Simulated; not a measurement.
# MgF2(100) slab (72 atoms): geometry optimisation

Aim: bring MgF2(100) slab (72 atoms) to a nearby minimum of the energy and see what moves.

Program: an electronic-structure code. Level of theory: Kohn-Sham DFT, LDA, PAW (set soft_2), plane waves. Results are calculated unless marked as measured.

Report form: the programs' logs are mostly left out.

**1. The starting structure**

The cell holds 72 atoms: 24 Mg and 48 F. Cell: a = 9.156 Å, b = 9.242 Å, c = 18.752 Å, α = 90.0°, β = 90.0°, γ = 90.0°. It derives from MgF2 (rutile). Rutile MgF2 (cell 4.621, 4.621, 3.052, 90, 90, 90), (100) slab of 2 repeat layers, 3 x 2 surface cells, 10 Å of vacuum; atoms within 2.77 Å of the bottom held; every coordinate displaced by a Gaussian of 0.07 Å. Vacuum lies along c.

Limits known from the start: Sampling is at Γ alone, for a cell whose shortest periodic width is 9 Å.

**2. Single point at the start**

A single point comes first, to see the forces before anything moves.

Input file input.yaml:

```yaml
crystal:
  lattice:
    - [9.156, 0.0, 0.0]
    - [0.0, 9.242, 0.0]
    - [0.0, 0.0, 18.75217]
  atoms:
    - { symbol: Mg, position: [0.00838, 0.49837, 0.31221] }
    - { symbol: Mg, position: [0.16977, 0.2557, 0.43635] }
    - { symbol: F, position: [0.00612, 0.34844, 0.38659] }
    - { symbol: F, position: [0.00577, 0.15218, 0.47898] }
    - { symbol: F, position: [0.16934, 0.09071, 0.35929] }
    - { symbol: F, position: [0.16111, 0.3941, 0.2686] }
    - { symbol: Mg, position: [0.00893, 0.49428, 0.55742] }
    - { symbol: Mg, position: [0.16497, 0.24141, 0.68469] }
[... 60 atom lines left out ...]
    - { symbol: F, position: [0.68414, 0.85812, 0.64417] }
    - { symbol: F, position: [0.67169, 0.65176, 0.72601] }
    - { symbol: F, position: [0.82587, 0.59418, 0.60776] }
    - { symbol: F, position: [0.83634, 0.89737, 0.51562] }
kpoints:
  mp_grid: { grid: [1, 1, 1] }
hamiltonian:
  xc: lda
scf:
  occupations: { method: gaussian, width: 0.025 }
output:
  forces: true
```

Run with:

```console
> dft run input.yaml --threads 4 --pin off --max-ram 8192MiB --backend cpu --events-out ev --progress --plain --runs-dir out
```

Wall time 12 s (4 threads of Arm Neoverse V1, shared host); peak memory 1.6 GiB; 45 s of CPU time.

Numbers from this run:

```yaml
free_energy: -83846.6084 eV
free_energy_per_atom: -1164.5362 eV/atom
scf_cycles: 8
r_m_s_force_component: 0.9749 eV/Å
longest_force: 5.325 eV/Å
fermi_energy: -0.002522 eV
```

The r.m.s. force component of 0.97 eV/Å sets the starting point.

Neighbours are counted within 2.58 Å (F-Mg).

Length of the force by element and coordination:

```
element  coordination  atoms  mean length of the force (eV/Å)  spread  least  most
      F           all     48                             1.24   0.649  0.378  3.57
      F             2     12                             1.47   0.503  0.786  2.32
      F             3     36                             1.16   0.674  0.378  3.57
     Mg           all     24                             1.91   0.993  0.409  5.33
     Mg             5     12                             2.30    1.08  0.811  5.33
     Mg             6     12                             1.52   0.710  0.409  3.27
```

**3. Relaxation**

The atoms are relaxed in the fixed cell, aiming at the force tolerance of the input.

input.yaml: that of step 2 with these lines changed.

```diff
@@ -15 +15,6 @@
   forces: true
+relax:
+  f_tol: 0.05
+  max_steps: 120
+  constraints:
+    - { sites: [0, 2, 4, 5, 12, 14, 16, 17, 24, 26, 28, 29, 36, 38, 40, 41, 48, 50, 52, 53, 60, 62, 64, 65], fix: xyz }
```

The job ended after 38 s (4 threads; peak memory 1.6 GiB; 2.4 min of CPU time).

The steps of the relaxation:

```
step  energy less that of the first step (eV)  largest force component, free atoms (eV/Å)
   1                                   0.0000                          2.7583
   2                                  -2.5053                          1.8901
   3                                  -4.5147                          0.1428
   4                                  -4.5355                          0.0444
```

The atoms that moved most (Å):

```
atom      dx      dy      dz  length
 F58   0.033   0.294  -0.251   0.388
 F45  -0.030   0.312  -0.078   0.323
 F46  -0.012   0.268  -0.168   0.316
 F22  -0.002   0.260  -0.116   0.285
 F23   0.062  -0.033  -0.257   0.266
 F48   0.231   0.123   0.027   0.263
 F70  -0.025   0.258   0.013   0.259
Mg68  -0.100  -0.111  -0.205   0.254
```

The relaxation changed the energy by -63.0 meV/atom, and atoms moved by 0.15 Å r.m.s., 0.39 Å at most.

**4. Local order after relaxation**

Bonds before and after, by the cutoffs listed below:

```
pair  bonds before  bonds after  mean before (Å)  mean after (Å)  spread before (Å)  spread after (Å)
F-Mg           132          132            1.992           1.973              0.102             0.068
```

Normalised to the volume that the atoms fill. g(r), total and by pair (bins of 0.1 Å):

```
r (Å)  total   F-F   F-Mg  Mg-Mg
 1.65   0.00  0.00   0.00   0.00
 1.75   0.18  0.00   0.41   0.00
 1.85   1.44  0.00   3.24   0.00
 1.95   5.91  0.00  13.30   0.00
 2.05   1.71  0.00   3.84   0.00
 2.15   0.24  0.00   0.55   0.00
 2.25   0.17  0.12   0.26   0.00
 2.35   0.00  0.00   0.00   0.00
 2.45   0.43  0.96   0.00   0.00
 2.55   0.52  1.17   0.00   0.00
 2.65   0.24  0.54   0.00   0.00
 2.75   2.51  5.65   0.00   0.00
 2.85   2.00  4.42   0.00   0.31
 2.95   0.65  1.38   0.00   0.29
 3.05   1.78  2.58   0.00   5.67
 3.15   0.17  0.38   0.00   0.00
 3.25   0.42  0.90   0.06   0.00
 3.35   0.55  0.56   0.62   0.23
 3.45   0.87  0.53   1.16   1.05
 3.55   1.76  0.05   1.75   8.62
 3.65   2.02  0.00   3.40   4.60
 3.75   0.06  0.00   0.14   0.00
 3.85   0.36  0.68   0.13   0.00
 3.95   1.01  1.45   0.81   0.00
 4.05   1.13  0.23   2.30   0.00
 4.15   0.79  0.07   1.70   0.00
 4.25   0.05  0.00   0.10   0.00
 4.35   0.32  0.20   0.53   0.00
 4.45   0.95  0.95   0.96   0.89
 4.55   1.61  1.76   1.40   1.82
 4.65   1.48  1.38   1.61   1.40
 4.75   2.00  0.73   3.71   0.22
 4.85   0.52  0.97   0.19   0.00
 4.95   0.74  1.60   0.08   0.00
 5.05   0.74  1.66   0.00   0.00
 5.15   1.09  2.46   0.00   0.00
 5.25   0.23  0.48   0.02   0.00
 5.35   0.66  0.22   1.06   0.79
 5.45   1.21  0.74   1.43   2.21
 5.55   1.61  1.75   0.51   5.47
 5.65   0.82  0.63   0.43   3.11
 5.75   0.70  0.72   0.82   0.15
 5.85   0.77  0.39   1.31   0.15
 5.95   0.91  0.14   1.89   0.00
```

Bonds by pair of elements; cutoffs follow the first minimum of g(r), held within bounds set by covalent radii, and pairs that aren't listed don't count as bonded:

```
pair A-B  cutoff (Å)  bonds  mean length (Å)  spread (Å)  shortest (Å)  B about A  A about B
    F-Mg        2.58    132             1.97       0.068          1.73       2.75        5.5
```

How many atoms have how many bonded neighbours:

```
element  mean   2   3   5   6
      F  2.75  12  36   0   0
     Mg   5.5   0   0  12  12
```

Bond angles, per cent of each kind in bins of 5°:

```
angle (°)  F-Mg-F  Mg-F-Mg
    70–75     0.3      0.0
    75–80    12.3      0.0
    80–85     3.3      0.0
    85–90    19.0      0.0
    90–95    24.0      0.8
   95–100    10.7     12.5
  100–105     7.7     20.0
  105–110     2.7      6.7
  110–115     0.0      0.0
  115–120     0.0      0.0
  120–125     0.0      1.7
  125–130     0.0     37.5
  130–135     0.0     18.3
  135–140     0.0      2.5
  140–145     0.0      0.0
  145–150     0.0      0.0
  150–155     0.0      0.0
  155–160     0.0      0.0
  160–165     0.0      0.0
  165–170     4.7      0.0
  170–175     3.0      0.0
  175–180    12.3      0.0
```

Bond angles (no mean is given where the spread exceeds 20°):

```
  angle  count  mean (°)  spread (°)
 F-Mg-F    300         -           -
Mg-F-Mg    120       118        14.3
```

Bond length by coordination (bonds to H left out):

```
element  coordination  atoms  mean bond length (Å)
      F             2     12                  1.95
      F             3     36                  1.98
     Mg             5     12                  1.97
     Mg             6     12                  1.97
```

First main peaks of g(r), for some of the pairs, lie near 2.80 Å (F-F) and 1.96 Å (F-Mg). Counting bonds as in the table, 75 % of F atoms have 3 and 50 % of Mg atoms have 5 and as many 6 bonded neighbours. Bonds at F atoms with 2 neighbours average 1.95 Å, against 1.98 Å at those with 3.

**5. Single point at the relaxed geometry**

One more single point at the end of the walk gives the fuller output and checks the residual forces.

Input file input.yaml:

```yaml
crystal:
  lattice:
    - [9.156, 0.0, 0.0]
    - [0.0, 9.242, 0.0]
    - [0.0, 0.0, 18.75217]
  atoms:
    - { symbol: Mg, position: [0.00838, 0.49837, 0.31221] }
    - { symbol: Mg, position: [0.16644, 0.24848, 0.43511] }
    - { symbol: F, position: [0.00612, 0.34844, 0.38659] }
    - { symbol: F, position: [0.003, 0.15523, 0.48437] }
    [... 62 atom lines left out ...]
    - { symbol: Mg, position: [0.66955, 0.00338, 0.55605] }
    - { symbol: Mg, position: [0.83556, 0.74531, 0.67675] }
    - { symbol: F, position: [0.6687, 0.8617, 0.63354] }
    - { symbol: F, position: [0.66897, 0.67963, 0.7267] }
    - { symbol: F, position: [0.83492, 0.6009, 0.60263] }
    - { symbol: F, position: [0.83492, 0.89817, 0.51291] }
kpoints:
  mp_grid: { grid: [1, 1, 1] }
hamiltonian:
  xc: lda
scf:
  occupations: { method: gaussian, width: 0.025 }
output:
  forces: true
  populations: true
  dos:
    method: { smearing: { sigma: 0.1 } }
    de: 0.1
    projected: { site_lists: { F: [F], Mg: [Mg] } }
  eigenvalues: true
  write_density: true
  write_potential: true
  volumetric_format: npy
  elf: true
```

Run time: 21 s. Hardware: 4 threads; peak memory 1.7 GiB.

The program notes that the exchange-correlation potential is rough where the density is thin.

Read from the output:

* free energy: -83851.1439 eV
* free energy per atom: -1164.5992 eV/atom
* SCF cycles: 9
* r.m.s. force component: 0.6172 eV/Å
* longest force: 5.138 eV/Å
* Fermi energy: 0.02942 eV
* gap (highest filled to lowest empty level): 4.895 eV
* potential in mid-vacuum, over the Fermi level: 5.993 eV
* potential 4.5 Å over the upper face: 5.993 eV
* potential 4.5 Å under the lower face: 5.993 eV
* spilling of the projection: 0.004859

Neighbours are counted within 2.58 Å (F-Mg), the cutoffs taken from the relaxation.

Length of the force by element and coordination:

```
element  coordination  atoms  mean length of the force (eV/Å)  spread   least    most
      F           all     48                            0.469   0.763  0.0113    3.59
      F             2     12                            0.849   0.877  0.0127    2.33
      F             3     36                            0.342   0.675  0.0113    3.59
     Mg           all     24                            0.613    1.20  0.0171    5.14
     Mg             5     12                             1.20    1.49  0.0402    5.14
     Mg             6     12                           0.0289  0.0089  0.0171  0.0421
```

Löwdin charges by element and coordination (they lack the spilled electrons, 0.039 e an atom on average):

```
element  coordination  atoms  mean charge (e)  spread   least    most
      F           all     48           -0.770  0.0065  -0.785  -0.763
      F             2     12           -0.779   0.007  -0.785  -0.766
      F             3     36           -0.767  0.0019  -0.774  -0.763
     Mg           all     24             1.66  0.0178    1.64    1.68
     Mg             5     12             1.67  0.0033    1.67    1.68
     Mg             6     12             1.64  6.0e-4    1.64    1.64
```

States in the cell by windows of 1 eV, zero at the Fermi level; the larger projections on atomic orbitals stand beside the total:

```
from (eV)  to (eV)  total   F p  Mg s
      -10       -9    0.0   0.0   0.0
       -9       -8    2.1   1.9   0.2
       -8       -7   43.9  41.1   2.0
       -7       -6   54.9  52.9   1.1
       -6       -5   83.4  82.0   0.5
       -5       -4   58.1  57.4   0.2
       -4       -3   40.2  39.7   0.1
       -3       -2    5.4   5.3   0.0
       -2        2    0.0   0.0   0.0
        2        3    2.5   0.1   1.8
        3        4    2.8   0.2   1.8
        4        5    8.8   0.7   5.4
```

Between -26 and -10 eV lie 96 more states.

The stored curve holds about 384 of the 576 electrons; the rest, give or take the few that broadening carries across the Fermi level, lie in deeper levels below its range.

The levels nearest the highest filled one (over half full), pooled over k-points and spins:

```
level less the highest filled one (eV)  occupation
                                 -1.02           2
                                -0.993           2
                                -0.816           2
                                -0.538           2
                                -0.307           2
                                     0           2
                                  4.89           0
                                  5.48           0
                                  6.40           0
                                  6.79           0
                                  7.00           0
                                  7.08           0
```

Planar average of the electrostatic potential energy along the normal, with the Fermi level as zero, after a running mean with a triangular window 4 Å wide at its base:

```
height (Å)  potential energy (eV)
       0.0                   5.99
       0.6                   5.99
       1.0                   5.99
       1.6                   5.99
       2.2                   5.98
       2.6                   5.91
       3.2                   5.47
       3.7                   4.72
       4.2                   3.03
       4.8                   0.74
       5.3                  -0.94
       5.9                  -2.72
       6.4                  -3.69
       6.9                  -4.01
       7.5                  -4.14
       7.9                  -4.17
       8.5                  -4.18
       9.1                  -4.18
       9.5                  -4.17
      10.1                  -4.12
      10.7                  -4.08
      11.1                  -4.02
      11.7                  -3.90
      12.2                  -3.62
      12.7                  -2.72
      13.3                  -1.01
      13.8                   0.64
      14.4                   2.95
      14.9                   4.67
      15.4                   5.44
      16.0                   5.91
      16.4                   5.98
      17.0                   5.99
      17.6                   5.99
      18.0                   5.99
      18.6                   5.99
```

ELF in the cb plane at fractional x = 0.002, with atoms of Mg and F within 0.2 Å of it. It is the smooth field of the valence electrons, not physical close to the nuclei.

Values, 11 rows by 16 columns, each cell a mean:
```
0.00 0.00 0.00 0.01 0.12 0.27 0.50 0.08 0.14 0.32 0.59 0.08 0.00 0.00 0.00 0.00
0.00 0.00 0.00 0.01 0.02 0.34 0.72 0.23 0.02 0.52 0.69 0.14 0.07 0.00 0.00 0.00
0.00 0.00 0.00 0.00 0.01 0.18 0.53 0.28 0.19 0.24 0.37 0.53 0.41 0.03 0.00 0.00
0.00 0.00 0.00 0.00 0.00 0.02 0.06 0.66 0.57 0.02 0.16 0.70 0.59 0.04 0.00 0.00
0.00 0.00 0.00 0.01 0.09 0.11 0.04 0.61 0.39 0.09 0.05 0.53 0.35 0.02 0.00 0.00
0.00 0.00 0.00 0.01 0.20 0.24 0.15 0.06 0.21 0.24 0.22 0.04 0.03 0.00 0.00 0.00
0.00 0.00 0.00 0.01 0.05 0.37 0.71 0.10 0.05 0.42 0.71 0.14 0.01 0.00 0.00 0.00
0.00 0.00 0.00 0.00 0.01 0.45 0.69 0.14 0.04 0.45 0.64 0.24 0.21 0.01 0.00 0.00
0.00 0.00 0.00 0.00 0.00 0.08 0.18 0.59 0.46 0.06 0.18 0.67 0.56 0.04 0.00 0.00
0.00 0.00 0.00 0.00 0.00 0.02 0.06 0.69 0.50 0.03 0.12 0.71 0.54 0.04 0.00 0.00
0.00 0.00 0.00 0.01 0.11 0.22 0.02 0.27 0.25 0.19 0.03 0.22 0.16 0.01 0.00 0.00
```
Columns run along c (18.8 Å), rows up along b (9.2 Å). Atoms in or near the plane, at fractional coordinates: Mg at (0.31, 0.50), F at (0.39, 0.35), F at (0.48, 0.16), Mg at (0.56, 0.50), F at (0.63, 0.36), F at (0.73, 0.18), Mg at (0.32, 0.98), F at (0.40, 0.85), F at (0.49, 0.65), Mg at (0.56, 0.00), F at (0.63, 0.86), F at (0.73, 0.68).

Electrostatic potential energy in the cb plane at fractional x = 0.002, with atoms of Mg and F within 0.2 Å of it. With pseudopotentials it is smooth inside the atoms' cores, unlike the true potential.

Ten even steps from '0' (-45 eV) to '9' (6 eV), each cell a mean:
```
99999999999860017899997301689999999999999999
99999999999974357579998756744899999999999999
99999999999998883018999888600599999999999999
99999999999999994017999999721699999999999999
99999999999999998678999999988899999999999999
99999999999999999998868999999983279999999999
99999999999999999998402899999970049999999999
99999999999988889999301888999984279999999999
99999999999876678999746766899999999999999999
99999999999840058999997301689999999999999999
99999999999830038999997200589999999999999999
99999999999862268899998513678999999999999999
99999999999987773269998877721699999999999999
99999999999999970039999999600499999999999999
99999999999999984268999999854799999999999999
99999999999999999888889999999997699999999999
99999999999999999998525999999971059999999999
99999999999999999998201899999981049999999999
99999999999988889999524877899997689999999999
99999999999875468999988523789999999999999999
99999999999861027999997100589999999999999999
```
Columns run along c (18.8 Å; values clipped at the 3rd and 97th percentile), rows up along b (9.2 Å). Atoms in or near the plane, at fractional coordinates: Mg at (0.31, 0.50), F at (0.39, 0.35), F at (0.48, 0.16), Mg at (0.56, 0.50), F at (0.63, 0.36), F at (0.73, 0.18), Mg at (0.32, 0.98), F at (0.40, 0.85), F at (0.49, 0.65), Mg at (0.56, 0.00), F at (0.63, 0.86), F at (0.73, 0.68).

Mean Löwdin charges: F -0.77, Mg +1.66 e (they miss 0.49 % of the electrons, so they add up to more than the cell's charge). The largest share in the top eV of filled states is F p (99 % of the projected weight), and in the lowest eV of empty states Mg s (79 % of the projected weight). The potential stands 8.44 eV above the highest filled level over the upper face and 8.44 eV under the lower one, a reading of the ionisation potential at this level on the run's k-points.

Local excerpt of 9 atoms (numbers count through the whole input) about Mg2, picked at random; x, y, z are measured from there.

```
atom      x      y      z  distance (Å)  bonds  Löwdin charge (e)     Fx    Fy  Fz (eV/Å)
 Mg2   0.00   0.00   0.00          0.00      6               1.64   0.00  0.00       0.02
 F15   1.51   0.93  -0.84          1.96      3              -0.77   0.10  0.07      -0.11
  F4  -1.50  -0.86   0.92          1.96      3              -0.77   0.00  0.00      -0.02
  F3  -1.47   0.92  -0.91          1.96      3              -0.77  -0.13  0.06       0.29
 F12   0.02   1.38   1.43          1.98      3              -0.76   0.00  0.00      -0.02
 F16   1.56  -0.94   0.83          2.00      3              -0.76   0.00  0.00      -0.01
  F5   0.03  -1.46  -1.42          2.04      3              -0.77  -0.43  0.97       0.68
Mg26  -3.03   0.10   0.00          3.03      6               1.64   0.00  0.00       0.02
Mg14   3.08   0.05   0.01          3.08      6               1.64   0.00  0.00       0.02
```

The column of bonds counts only the pairs F-Mg within 2.58 Å; other neighbours, such as metal atoms beside each other in a compound, aren't counted, and periodic images can show an atom twice.

**6. Summary of results**

```
energy change in the relaxation                  : -62.99 meV/atom
r.m.s. displacement                              : 0.1503 Å
largest displacement                             : 0.3876 Å
free energy per atom                             : -1164.5992 eV/atom
r.m.s. force component                           : 0.6172 eV/Å
gap (highest filled to lowest empty level) : 4.895 eV
potential in mid-vacuum, over the Fermi level    : 5.993 eV
wall time of the 3 DFT runs                      : 71 s
```

What this shows: Relaxation lowers the energy by 63.0 meV/atom and moves atoms by 0.15 Å r.m.s.; the r.m.s. force component goes from 0.97 to 0.62 eV/Å, held atoms included. By the final cutoffs no bond was broken or made. The r.m.s. move is of the size of the random displacements put into the start (0.121 Å r.m.s. in three dimensions). From the first step to the last the energy fell by 4.536 eV, and the largest move was 0.39 Å (F58). The F-Mg bonds go from 1.992 Å (spread 0.102) to 1.973 Å (spread 0.068). Counting bonds as in the table, 75 % of F atoms have 3 and 50 % of Mg atoms have 5 and as many 6 bonded neighbours. Between filled and empty levels lie 4.89 eV at Γ alone; the mesh holds the band edges only if they fold onto it, so the gap at this level can be narrower or closed, and states at the surface or the caps may set it. The potential stands 8.44 eV above the highest filled level over the upper face and 8.44 eV under the lower one, a reading of the ionisation potential at this level on the run's k-points.

What to keep in mind: 24 atoms were held in place, and force statistics include the forces on them.

[Logs are printed without paths, hosts, clocks, repeated set-up lines and the standing remarks that a program may print on its own settings, such as how far it seeks lower states.]

[Hosts, paths, dates, database ids (printed as entryN), source tags and the programs' standing remarks are cut or masked in the printed files.]
